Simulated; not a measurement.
## MoSeS monolayer, Janus: heat capacity C_V against temperature, fitted and tested on a withheld row

System: MoSeS monolayer, Janus, 1 Mo, 1 S and 1 Se in the cell. Cell as run: a = 3.203, b = 3.203, c = 30.400 Å, angles 90.0, 90.0, 120.0°, 3 atoms. From the study “MoSeS monolayer, Janus: from the cell to its phonons”.

Method: DFT PBEsol, scalar-relativistic, plane waves, PAW; PAW set soft_1. Settings shared by all rows: cutoff 420 eV, 12×12×1 k-mesh, 6×6×1 q-mesh, fixed occupations, PAW set soft 1. Values taken over the cell's volume include its vacuum. The program's warnings: phonon interpolation lacks quadrupole term. Without the field, the optical modes at Γ span 207 to 442 cm⁻¹. In a sheet or slab the interpolated bending branch near Γ is rough, since the rotational sum rule isn't imposed. The starting cell was built on a prototype and not taken from a measurement. These are harmonic frequencies at zero temperature: anharmonic shifts, linewidths and thermal expansion are left out.

Harmonic thermodynamic functions per atom, from the density of states. Interpolated from a 6×6×1 q mesh.

The table, with one value held back:

| temperature (K) | heat capacity C_V (J/mol-atom/K) |
| --- | --- |
| 0 | 0.00 |
| 100 | 10.63 |
| 200 | 18.91 |
| 300 | 21.88 |
| 400 | 23.13 |
| 500 | 23.75 |
| 600 | ? |
| 700 | 24.31 |
| 800 | 24.46 |
| 900 | 24.55 |
| 1000 | 24.62 |

Choose a law, fit it, and give the withheld heat capacity C_V (temperature = 600 K).

**Law.** At high temperature the harmonic heat capacity approaches 3R as C_V = 3R (1 − Θ²/20T² + b/T⁴), a parabola in 1/T², with Θ the second-moment Debye temperature. Only rows above 0.85 × 3R are used. In symbols, C_V = c0 + c1 w + c2 w², w = 10⁴/T², with heat capacity C_V in J/mol-atom/K.

**Fit.** Least squares on 7 rows gives c0 = 24.922, c1 = -30.3596 and c2 = 26.8457.

| temperature (K) | w | computed | fit | computed − fit |
| --- | --- | --- | --- | --- |
| 300 | 0.11111 | 21.88 | 21.880 | 0.000 |
| 400 | 0.0625 | 23.13 | 23.129 | 0.001 |
| 500 | 0.04 | 23.75 | 23.751 | -0.001 |
| 700 | 0.020408 | 24.31 | 24.314 | -0.004 |
| 800 | 0.015625 | 24.46 | 24.454 | 0.006 |
| 900 | 0.012346 | 24.55 | 24.551 | -0.001 |
| 1000 | 0.01 | 24.62 | 24.621 | -0.001 |

The intercept, 24.92, stands against 3R = 24.94 J/(mol K). From the linear term, Θ = √(−20 × 10⁴ c1 / c0) = 494 K.

**Prediction.** At temperature = 600 K, w = 0.027778, so the law predicts 24.099 J/mol-atom/K. The computed value is 24.10 J/mol-atom/K, within one unit of its last digit of the prediction. The row lies between fitted rows, so this is an interpolation. The miss is of the size of the rounding of the printed values.

Measured cost: 7.1 min on 8 threads of Arm Neoverse V1, shared host (DFPT phonons, PBEsol, MoSeS, 3 atoms, k-mesh 12×12×1, cutoff 420 eV, q-mesh 6×6×1).

[Hosts, paths, dates, database ids (printed as entryN), source tags and the programs' standing remarks are cut or masked in the printed files.]
